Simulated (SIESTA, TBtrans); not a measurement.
# 5 atomic layers of AlAs(001), As-terminated, between Pd(100) leads (relaxed at zero bias, lead layers held): electron transport, part 2 of 3

Which level of theory is enough for the transmission of 5 atomic layers of AlAs(001), As-terminated, between Pd(100) leads (relaxed at zero bias, lead layers held)? The current runs along the third cell vector; the first and last atoms are layers of the leads.

SIESTA 5.4.2 and TBtrans 5.4.2; PBE, numerical atomic orbitals (DZP), PseudoDojo norm-conserving files converted to PSML; other levels are named step by step (the session's first sound run).

So far. Step 2 (Relaxation with the leads held): The path lists 4 of the run's 5 geometries; the energy of the last one is missing from the table. From the first geometry to the last the energy changes by -0.289 eV. Step 3 (One principal layer of the lead): SIESTA lists orbital radii in bohr. The longest on the lead's atoms, 7.50 bohr, is 3.97 Å, so two such orbitals overlap up to 7.94 Å; the nearest atoms of layers two apart are 10.05 Å apart.

In doubt: a PseudoDojo file used here is known to give poor structures and forces, which bears on pressures, cells, forces and phonons.

## Step 4: The junction at zero bias, case PBE, DZP, periodic

This step: PBE, numerical atomic orbitals (DZP), PseudoDojo norm-conserving files converted to PSML; periodic run of the junction (SIESTA 5.4.2).

System of this step: 5 atomic layers of AlAs(001), As-terminated, between Pd(100) leads as built, then relaxed. The cell holds 31 atoms: 26 Pd, 3 As and 2 Al. Its edges and angles: a = 3.940 Å, b = 3.940 Å, c = 33.087 Å, α = 90.0°, β = 90.0°, γ = 90.0°. Regions: left electrode layer, 8 atoms (8 Pd); scattering region, 15 atoms (10 Pd, 3 As and 2 Al); right electrode layer, 8 atoms (8 Pd). The structure's axis is c.

The junction runs as a periodic cell, and its Hamiltonian is saved for the transmission.

The input, DEV.fdf:

```
SystemLabel DEV
NumberOfAtoms 31
NumberOfSpecies 3
%block ChemicalSpeciesLabel
  1 46 Pd
  2 33 As
  3 13 Al
%endblock ChemicalSpeciesLabel
LatticeConstant 1.0 Ang
%block LatticeVectors
  3.940000 0.000000 0.000000
  0.000000 3.940000 0.000000
  0.000000 0.000000 33.086943
%endblock LatticeVectors
AtomicCoordinatesFormat Ang
%block AtomicCoordinatesAndAtomicSpecies
  0.000000 0.000000 0.985000 1
  1.970000 1.970000 0.985000 1
  1.970000 0.000000 2.955000 1
  0.000000 1.970000 2.955000 1
  0.000000 0.000000 4.925000 1
  1.970000 1.970000 4.925000 1
  1.970000 0.000000 6.895000 1
  0.000000 1.970000 6.895000 1
  0.000000 0.000000 8.902348 1
  1.970000 1.970000 8.851218 1
  1.970000 0.000000 10.829542 1
  -0.000000 1.970000 10.944973 1
  0.000000 0.000000 12.523961 2
  1.970000 0.000000 14.070495 3
  1.970000 1.970000 15.559562 2
  0.000000 1.970000 17.047700 3
  0.000000 -0.000000 18.592091 2
  1.970000 0.000000 20.172213 1
  0.000000 1.970000 20.288479 1
  0.000000 0.000000 22.215865 1
  1.970000 1.970000 22.264935 1
  1.970000 -0.000000 24.226843 1
  -0.000000 1.970000 24.214857 1
  0.000000 0.000000 26.191943 1
  1.970000 1.970000 26.191943 1
  1.970000 0.000000 28.161943 1
  0.000000 1.970000 28.161943 1
  0.000000 0.000000 30.131943 1
  1.970000 1.970000 30.131943 1
  1.970000 0.000000 32.101943 1
  0.000000 1.970000 32.101943 1
%endblock AtomicCoordinatesAndAtomicSpecies
XC.Functional GGA
XC.Authors PBE
PAO.BasisSize DZP
PAO.EnergyShift 0.01 Ry
PAO.SplitNorm 0.15
Mesh.Cutoff 300 Ry
ElectronicTemperature 300 K
Spin non-polarized
MaxSCFIterations 200
SCF.MustConverge true
SCF.DM.Tolerance 0.0001
SCF.H.Tolerance 0.001 eV
SCF.Mixer.Method Pulay
SCF.Mixer.Weight 0.05
SCF.Mixer.History 10
WriteMullikenPop 1
%block kgrid.MonkhorstPack
  8 0 0 0.0
  0 8 0 0.0
  0 0 2 0.0
%endblock kgrid.MonkhorstPack
%block TS.Elecs
  Left
  Right
%endblock TS.Elecs
%block TS.Elec.Left
  HS ELEC.TSHS
  DM-init bulk
  chemical-potential Left
  semi-inf-direction -A3
  electrode-position 1
  bulk true
  Eta 0.0001 eV
  Out-of-core true
  tbt.Out-of-core false
%endblock TS.Elec.Left
%block TS.Elec.Right
  HS ELEC.TSHS
  DM-init bulk
  chemical-potential Right
  semi-inf-direction +A3
  electrode-position end -1
  bulk true
  Eta 0.0001 eV
  Out-of-core true
  tbt.Out-of-core false
%endblock TS.Elec.Right
%block TS.ChemPots
  Left
  Right
%endblock TS.ChemPots
%block TS.ChemPot.Left
  mu V/2
  contour.eq
    begin
      C-Left
      T-Left
    end
%endblock TS.ChemPot.Left
%block TS.Contour.C-Left
  part circle
  from -110.0 eV + V/2 to -10 kT + V/2
  points 40
  method g-legendre
%endblock TS.Contour.C-Left
%block TS.Contour.T-Left
  part tail
  from prev to inf
  points 10
  method g-fermi
%endblock TS.Contour.T-Left
%block TS.ChemPot.Right
  mu -V/2
  contour.eq
    begin
      C-Right
      T-Right
    end
%endblock TS.ChemPot.Right
%block TS.Contour.C-Right
  part circle
  from -110.0 eV - V/2 to -10 kT - V/2
  points 40
  method g-legendre
%endblock TS.Contour.C-Right
%block TS.Contour.T-Right
  part tail
  from prev to inf
  points 10
  method g-fermi
%endblock TS.Contour.T-Right
TS.Elecs.Neglect.Principal true
TS.Contours.Eq.Pole 2.5 eV
%block TS.Contours.nEq
  neq
%endblock TS.Contours.nEq
%block TS.Contour.nEq.neq
  part line
  from -|V|/2 - 5 kT to |V|/2 + 5 kT
  delta 0.02 eV
  method mid-rule
%endblock TS.Contour.nEq.neq
Diag.ParallelOverK true
SaveElectrostaticPotential true
DM.UseSaveDM true
SolutionMethod diagon
TS.HS.Save true
```

Started as:

```console
$ OMP_NUM_THREADS=1 mpirun -n 4 siesta DEV.fdf > periodic.scf0.out
```

Output:

```text
[set-up: chosen lines alone; mixer, timer, moment and ruler lines and repeats of a warning are left out throughout]
                           *  WELCOME TO SIESTA  *
reinit: Reading from file DEV.fdf
reinit: System Label: DEV
Semicore shell(s) with  8 electrons included in the valence for Pd
Semicore shell(s) with 10 electrons included in the valence for As
# WARNING: This information might be incomplete!
siesta: System type = bulk
initatomlists: Number of atoms, orbitals, and projectors:     31   574   558
redata: Spin configuration                          = none
redata: Mesh Cutoff                                 =   300.0000 Ry
redata: Max. number of SCF Iter                     =      200
Total number of electrons:   519.000000
siesta: k-grid: Number of k-points = 77
Attempting to read DM from file... Failed...
InitMesh: MESH = 48 x 48 x 360 = 829440
InitMesh: Mesh cutoff (required, used) =   300.000   327.185 Ry
[...]
iscf     Eharris(eV)        E_KS(eV)     FreeEng(eV)     dDmax    Ef(eV) dHmax(eV)
   scf:    1  -104284.912609  -104539.625947  -104539.747400  1.253719 -4.789126 55.061550
   scf:    2   -90277.424938  -100144.670186  -100144.740401  0.626149 -3.590572466.194638
   scf:    3  -103010.436334  -104435.047545  -104435.145971  0.550909 -4.543943 73.835023
   scf:    4  -104565.264949  -104607.141207  -104607.261122  0.177981 -4.721575 14.518860
   scf:    5  -104604.256183  -104607.455247  -104607.575427  0.014969 -4.727560 13.815823
   scf:    6  -104525.267399  -104587.851723  -104587.979150  0.082984 -4.807314 29.103494
   scf:    7  -104608.327771  -104612.386478  -104612.509385  0.055179 -4.791393  3.518424
   scf:    8  -104604.184783  -104610.807968  -104610.936147  0.055764 -4.904012  9.790713
   scf:    9  -104595.108713  -104604.316327  -104604.446872  0.048920 -5.000900 18.931321
   scf:   10  -104591.318405  -104598.518418  -104598.650213  0.042236 -5.104938 24.248152
   scf:   11  -104620.017923  -104612.175009  -104612.306317  0.032356 -5.124064  9.413424
   scf:   12  -104615.147935  -104614.836521  -104614.966596  0.013631 -5.136591  0.859403
   scf:   13  -104614.843345  -104614.850331  -104614.980364  0.001696 -5.140564  0.330554
   scf:   14  -104614.840747  -104614.849971  -104614.980208  0.001922 -5.143085  0.675857
   scf:   15  -104614.858977  -104614.854933  -104614.985608  0.002329 -5.145182  0.517132
   scf:   16  -104614.857132  -104614.857902  -104614.989274  0.002949 -5.146218  0.215438
   scf:   17  -104614.856577  -104614.857925  -104614.989742  0.001801 -5.147331  0.210410
   scf:   18  -104614.858961  -104614.858610  -104614.990776  0.001202 -5.147573  0.127068
   scf:   19  -104614.857482  -104614.858620  -104614.991024  0.000710 -5.148613  0.120664
   scf:   20  -104614.858768  -104614.858764  -104614.991233  0.000294 -5.149353  0.061666
   scf:   21  -104614.858790  -104614.858802  -104614.991300  0.000157 -5.149529  0.038513
   scf:   22  -104614.858792  -104614.858798  -104614.991331  0.000189 -5.149728  0.032863
   scf:   23  -104614.858668  -104614.858744  -104614.991414  0.000781 -5.149824  0.013880
   scf:   24  -104614.858715  -104614.858732  -104614.991429  0.000300 -5.149638  0.010023
   scf:   25  -104614.858716  -104614.858725  -104614.991431  0.000062 -5.149575  0.009652
   scf:   26  -104614.858721  -104614.858724  -104614.991434  0.000112 -5.149518  0.007290
   scf:   27  -104614.858727  -104614.858726  -104614.991436  0.000076 -5.149345  0.005615
   scf:   28  -104614.858722  -104614.858724  -104614.991437  0.000038 -5.149393  0.004008
   scf:   29  -104614.858709  -104614.858717  -104614.991437  0.000031 -5.149458  0.002107
   scf:   30  -104614.858719  -104614.858718  -104614.991437  0.000027 -5.149458  0.001487
   scf:   31  -104614.858711  -104614.858714  -104614.991438  0.000018 -5.149481  0.000866
SCF Convergence by DM+H criterion
max |DM_out - DM_in|         :     0.0000178649
max |H_out - H_in|      (eV) :     0.0008656948
SCF cycle converged after 31 iterations
[...]
siesta: E_KS(eV) =          -104614.8587
[...]
Max    0.071862    constrained
[...]
siesta: Final energy (eV):
siesta:  Band Struct. =  -16639.774958
siesta:       Kinetic =   38381.536835
siesta:       Hartree =   95106.800158
siesta:         Edftu =       0.000000
siesta:       Eso     =       0.000000
siesta:    Ext. field =       0.000000
siesta:         Exch. =  -16002.347714
siesta:         Corr. =    -955.194040
siesta:     Bulk bias =       0.000000
siesta:   Exch.-corr. =  -16957.541754
siesta:  Ion-electron = -231496.949890
siesta:       Ion-ion =   10351.295936
siesta:       Ekinion =       0.000000
siesta: D3 dispersion =       0.000000
siesta:         Total = -104614.858714
siesta:         Fermi =      -5.149481
siesta: Atomic forces (eV/Ang):
siesta:      1    0.000000   -0.000000    0.013993
siesta:      2   -0.000000   -0.000000    0.015479
siesta:      3   -0.000000    0.000000   -0.000538
siesta:      4    0.000000   -0.000000    0.007056
siesta:      5   -0.000000    0.000000   -0.061621
siesta:      6   -0.000000   -0.000000    0.029570
siesta:      7   -0.000000   -0.000000    0.071862
siesta:      8   -0.000000   -0.000000   -0.025791
siesta:      9    0.000000    0.000000    0.012460
siesta:     10   -0.000000   -0.000000    0.050753
siesta:     11   -0.000000    0.000000   -0.014697
siesta:     12   -0.000000   -0.000000    0.037863
siesta:     13    0.000000    0.000000    0.044896
siesta:     14   -0.000000   -0.000000   -0.061955
siesta:     15   -0.000000   -0.000000   -0.007515
siesta:     16    0.000000   -0.000000    0.064542
siesta:     17    0.000000   -0.000000   -0.036218
siesta:     18   -0.000000    0.000000   -0.041333
siesta:     19    0.000000    0.000000    0.016042
siesta:     20   -0.000000    0.000000   -0.019716
siesta:     21   -0.000000   -0.000000   -0.056255
siesta:     22   -0.000000   -0.000000   -0.012767
siesta:     23    0.000000   -0.000000   -0.006277
siesta:     24    0.000000   -0.000000    0.058680
siesta:     25   -0.000000    0.000000   -0.031744
siesta:     26   -0.000000    0.000000   -0.015058
siesta:     27   -0.000000   -0.000000   -0.005936
siesta:     28    0.000000   -0.000000   -0.002427
siesta:     29   -0.000000   -0.000000   -0.004149
siesta:     30   -0.000000   -0.000000   -0.012441
siesta:     31    0.000000   -0.000000   -0.001121
siesta: ----------------------------------------
siesta:    Tot   -0.000000   -0.000000    0.005637
[...]
WARNING: BASIS_ENTHALPY and BASIS_HARRIS_ENTHALPY files are deprecated. They will be removed in future releases.
[...]
Mulliken Atomic Populations:
Atom #   charge [q] valence [e]  Species
     1     0.000012   17.999988  Pd
     2    -0.001379   18.001379  Pd
     3     0.000420   17.999580  Pd
     4     0.002180   17.997820  Pd
     5     0.000846   17.999154  Pd
     6     0.000569   17.999431  Pd
     7     0.001354   17.998646  Pd
     8     0.007169   17.992831  Pd
     9    -0.099621   18.099621  Pd
    10    -0.001372   18.001372  Pd
    11     0.036877   17.963123  Pd
    12    -0.063483   18.063483  Pd
    13     0.332356   14.667644  As
    14    -0.559120    3.559120  Al
    15     0.685904   14.314096  As
    16    -0.560250    3.560250  Al
    17     0.332914   14.667086  As
    18    -0.062442   18.062442  Pd
    19     0.036755   17.963245  Pd
    20    -0.099840   18.099840  Pd
    21    -0.002233   18.002233  Pd
    22     0.008039   17.991961  Pd
    23     0.002505   17.997495  Pd
    24    -0.000618   18.000618  Pd
    25    -0.000690   18.000690  Pd
    26     0.002623   17.997377  Pd
    27     0.001694   17.998306  Pd
    28    -0.000449   18.000449  Pd
    29    -0.001796   18.001796  Pd
    30     0.000500   17.999500  Pd
    31     0.000576   17.999424  Pd
--------------------
 Total     0.000000
[...]
Job completed
Job completed
```

Wall time 9.3 min (4 MPI ranks of Arm Neoverse V1, shared host); peak memory 1.6 GiB.

Numbers from this step:

```yaml
free_energy: -104614.9914 eV
fermi_energy: -5.149 eV
orbitals: 574
lead_step: 0.01309 eV
```

This run is periodic; the leads' self-energies come in only at the next step. Counted from each run's Fermi level, the end layer's on-site energies lie 0.013 eV from those of the bulk electrode, a small step on average.

## Step 5: T(E) at 0 V, case PBE, DZP, periodic

This step: PBE, numerical atomic orbitals (DZP), PseudoDojo norm-conserving files converted to PSML; Hamiltonian of the periodic cell between leads' self-energies (TBtrans 5.4.2).

With the Hamiltonian fixed, the transmission follows on an energy grid along the real axis; no further self-consistency is needed.

The input, TBT.fdf:

```
TS.Voltage 0 eV
TBT.HS DEV.TSHS
%block TBT.k
  14 0 0 0.0
  0 14 0 0.0
  0 0 1 0.0
%endblock TBT.k
%block TBT.Contour.line
  from -1.02 eV to 1.02 eV
  delta 0.04 eV
  method mid-rule
%endblock TBT.Contour.line
TBT.T.Bulk true
TBT.DOS.Gf true
TBT.T.Eig 0
TBT.Elecs.Eta 0.0001 eV
%include DEV.fdf
```

Started as:

```console
$ OMP_NUM_THREADS=1 mpirun -n 4 tbtrans TBT.fdf > periodic.tbt0.out
```

Output:

```text
[set-up: chosen lines alone; mixer, timer, moment and ruler lines and repeats of a warning are left out throughout]
                           *  WELCOME TO TBtrans  *
reinit: Reading from file TBT.fdf
reinit: System Label: DEV
tbt: Number of transport k-points = 100
tbt: Electronic temperature (reference)             =  300.0000 K
tbt: No applied bias
tbt:           >> Electrodes <<
tbt: >> Left
tbt:   Chemical shift                               =    0.000000 eV
tbt:   Electronic temperature                       =  300.000000 K
tbt:   Electrode self-energy imaginary Eta          =  0.1000E-03 eV
tbt: >> Right
tbt:   Chemical shift                               =    0.000000 eV
tbt:   Electronic temperature                       =  300.000000 K
tbt:   Electrode self-energy imaginary Eta          =  0.1000E-03 eV
ts:              >> TBtrans contour <<
 Left principal cell is perfect!
 Right principal cell is perfect!
Region (15): [A]-device
  [ 9 -- 23 ]
  [ 1 -- 8 ]
  [ 9 -- 14 ]
  [ 24 -- 31 ]
  [ 17 -- 23 ]
Region (3): [TRI] device region
tbt: [memory] sum of electrode and sparse: 13.999 MB
tbt: Estimated file size of DEV.TBT.nc: 11.235 MB
[...]
Currents (ensure entire Fermi function window):
Left -> Right, V [V] / I [A]:  0.00000     V /  0.00000     A
Left -> Right, V [V] / P [W]:  0.00000     V /  0.00000     W
```

It took 8.2 min on 4 MPI ranks; peak memory 0.23 GiB.

Numbers from this step:

```yaml
transmission_at_the_fermi_level: 0.3419
open_channels_of_the_lead: 3.163
conductance: 0.3458 G₀
conductance_per_area: 1.73e14 S/m²
thermopower: 9.633 μV/K
```

One spin. Table of transmission by energy, zero at the Fermi level:

energy (eV), transmission and a bar from the least value:
```
   -1.000      0.232 #####
   -0.920      0.234 #####
   -0.880      0.258 ########
   -0.840      0.286 ###########
   -0.800      0.262 ########
   -0.720      0.294 ############
   -0.640      0.314 ##############
   -0.600      0.350 ##################
   -0.520      0.361 ###################
   -0.440      0.374 #####################
   -0.360      0.424 ##########################
   -0.320      0.438 ############################
   -0.280      0.458 ##############################
   -0.240      0.427 ###########################
   -0.160      0.410 #########################
   -0.120      0.404 ########################
   -0.040      0.362 ###################
    0.000      0.342 #################
    0.040      0.330 ################
    0.120      0.281 ##########
    0.160      0.298 ############
    0.240      0.259 ########
    0.320      0.236 #####
    0.360      0.223 ####
    0.440      0.205 ##
    0.520      0.227 ####
    0.560      0.232 #####
    0.600      0.214 ###
    0.640      0.197 #
    0.720      0.188 
    0.800      0.203 ##
    0.880      0.258 ########
    0.920      0.272 #########
    1.000      0.288 ###########
```

At the mean Fermi level; k in fractions of b1, b2. Transmission by k, the first 40 of 100 rows:

| k1 | k2 | weight | t |
| --- | --- | --- | --- |
| -0.4286 | 0 | 0.0102 | 0.3403 |
| -0.3571 | 0 | 0.0102 | 0.2895 |
| -0.2857 | 0 | 0.0102 | 0.3774 |
| -0.2143 | 0 | 0.0102 | 0.2325 |
| -0.1429 | 0 | 0.0102 | 0.6268 |
| -0.07143 | 0 | 0.0102 | 0.8332 |
| 0 | 0 | 0.005102 | 0.7487 |
| 0.5 | 0 | 0.005102 | 0.3478 |
| -0.4286 | 0.07143 | 0.0102 | 0.4858 |
| -0.3571 | 0.07143 | 0.0102 | 0.3673 |
| -0.2857 | 0.07143 | 0.0102 | 0.8141 |
| -0.2143 | 0.07143 | 0.0102 | 0.6753 |
| -0.1429 | 0.07143 | 0.0102 | 0.1041 |
| -0.07143 | 0.07143 | 0.0102 | 1.025 |
| 0 | 0.07143 | 0.0102 | 0.8027 |
| 0.07143 | 0.07143 | 0.0102 | 1.025 |
| 0.1429 | 0.07143 | 0.0102 | 0.1041 |
| 0.2143 | 0.07143 | 0.0102 | 0.6753 |
| 0.2857 | 0.07143 | 0.0102 | 0.8141 |
| 0.3571 | 0.07143 | 0.0102 | 0.3673 |
| 0.4286 | 0.07143 | 0.0102 | 0.4858 |
| 0.5 | 0.07143 | 0.0102 | 0.4925 |
| -0.4286 | 0.1429 | 0.0102 | 0.2312 |
| -0.3571 | 0.1429 | 0.0102 | 0.1991 |
| -0.2857 | 0.1429 | 0.0102 | 0.3474 |
| -0.2143 | 0.1429 | 0.0102 | 0.9418 |
| -0.1429 | 0.1429 | 0.0102 | 0.7661 |
| -0.07143 | 0.1429 | 0.0102 | 0.2423 |
| 0 | 0.1429 | 0.0102 | 0.6064 |
| 0.07143 | 0.1429 | 0.0102 | 0.2423 |
| 0.1429 | 0.1429 | 0.0102 | 0.7661 |
| 0.2143 | 0.1429 | 0.0102 | 0.9418 |
| 0.2857 | 0.1429 | 0.0102 | 0.3474 |
| 0.3571 | 0.1429 | 0.0102 | 0.1991 |
| 0.4286 | 0.1429 | 0.0102 | 0.2312 |
| 0.5 | 0.1429 | 0.0102 | 0.2524 |
| -0.4286 | 0.2143 | 0.0102 | 0.007161 |
| -0.3571 | 0.2143 | 0.0102 | 0.01109 |
| -0.2857 | 0.2143 | 0.0102 | 0.2578 |
| -0.2143 | 0.2143 | 0.0102 | 0.7389 |

Mulliken DOS an atom, one spin over height of the atomic layer and energy from the Fermi level.

Ten even steps from '_' (0.06 states/eV) to '@' (1.82 states/eV), each cell a mean:
```
____________________
____________________
____________________
____________________
____________________
..__________________
..__________________
____________________
......________......
::..__________..::::
==::__________::==++
**--__________--++%%
##--__________--**@@
%%==__________==**%%
##--__________--****
##--__________--****
**--__________--++++
**--__________--++==
**--__________--++==
**--__________--++==
**--__________--++==
++==__________==++==
```
Columns: height of the atomic layer (Å) from 8.88 to 24.2 (not evenly spaced); rows upwards: energy from the Fermi level (eV) from -1 to 1.

One spin. Table of open channels of the lead by energy, zero at the Fermi level:

| energy (eV) | open channels of the lead |
| --- | --- |
| -1.000 | 4.45 |
| -0.960 | 4.53 |
| -0.880 | 4.36 |
| -0.840 | 4.28 |
| -0.800 | 4.30 |
| -0.720 | 4.36 |
| -0.680 | 4.30 |
| -0.640 | 4.51 |
| -0.560 | 4.42 |
| -0.520 | 4.45 |
| -0.440 | 4.55 |
| -0.400 | 4.77 |
| -0.360 | 4.65 |
| -0.280 | 4.79 |
| -0.240 | 4.61 |
| -0.200 | 4.65 |
| -0.120 | 4.61 |
| -0.080 | 4.26 |
| -0.040 | 3.65 |
| 0.000 | 3.16 |
| 0.040 | 2.69 |
| 0.080 | 2.27 |
| 0.120 | 1.98 |
| 0.200 | 1.68 |
| 0.240 | 1.47 |
| 0.280 | 1.19 |
| 0.360 | 1.19 |
| 0.400 | 1.23 |
| 0.440 | 1.31 |
| 0.520 | 1.31 |
| 0.560 | 1.29 |
| 0.640 | 1.33 |
| 0.680 | 1.33 |
| 0.720 | 1.33 |
| 0.800 | 1.33 |
| 0.840 | 1.41 |
| 0.880 | 1.45 |
| 0.960 | 1.45 |
| 1.000 | 1.45 |

One spin; device region. Table of density of states, device by energy, zero at the Fermi level; read off at these points:

| energy (eV) | density of states, device (states/eV) |
| --- | --- |
| -1.000 | 9.41 |
| -0.920 | 9.57 |
| -0.880 | 9.31 |
| -0.800 | 9.49 |
| -0.720 | 9.65 |
| -0.640 | 9.32 |
| -0.600 | 9.53 |
| -0.520 | 9.78 |
| -0.440 | 11.0 |
| -0.360 | 10.6 |
| -0.320 | 11.1 |
| -0.240 | 12.3 |
| -0.160 | 13.3 |
| -0.120 | 11.6 |
| -0.040 | 10.2 |
| 0.000 | 9.96 |
| 0.040 | 8.34 |
| 0.120 | 5.23 |
| 0.160 | 5.05 |
| 0.240 | 4.02 |
| 0.320 | 2.47 |
| 0.360 | 2.36 |
| 0.440 | 2.72 |
| 0.520 | 2.47 |
| 0.600 | 2.04 |
| 0.640 | 1.91 |
| 0.720 | 2.19 |
| 0.800 | 1.95 |
| 0.880 | 2.46 |
| 0.920 | 2.31 |
| 1.000 | 2.24 |

The conductance is 0.346 G0. By hand: With G0 = 2e²/h = 77.48 µS, G = 0.346 × 77.48 µS = 26.8 µS, a resistance of 37.3 kΩ a cell. Mott's formula S = −(π²k²T/3e) d ln T/dE has the factor 7.33 µV/K × eV at 300 K; T(−0.05 eV) = 0.3705 and T(+0.05 eV) = 0.3263 give a slope of -1.27 per eV and S ≈ 9.31 µV/K, against 9.63 from the full integral. Per area that is a resistance of 0.00579 Ω µm², or 5.17 fΩ m² once the contact resistance of the lead's 3.189 channels (thermal mean) is taken off.

(Part 2 of 3 ends here.)

[Logs are printed without paths, hosts, clocks, repeated set-up lines and the standing remarks that a program may print on its own settings, such as how far it seeks lower states.]

[Hosts, paths, dates, database ids (printed as entryN), source tags and the programs' standing remarks are cut or masked in the printed files.]

[The hand estimate by Mott's formula is printed only where it lies within 25 % of the full integral.]
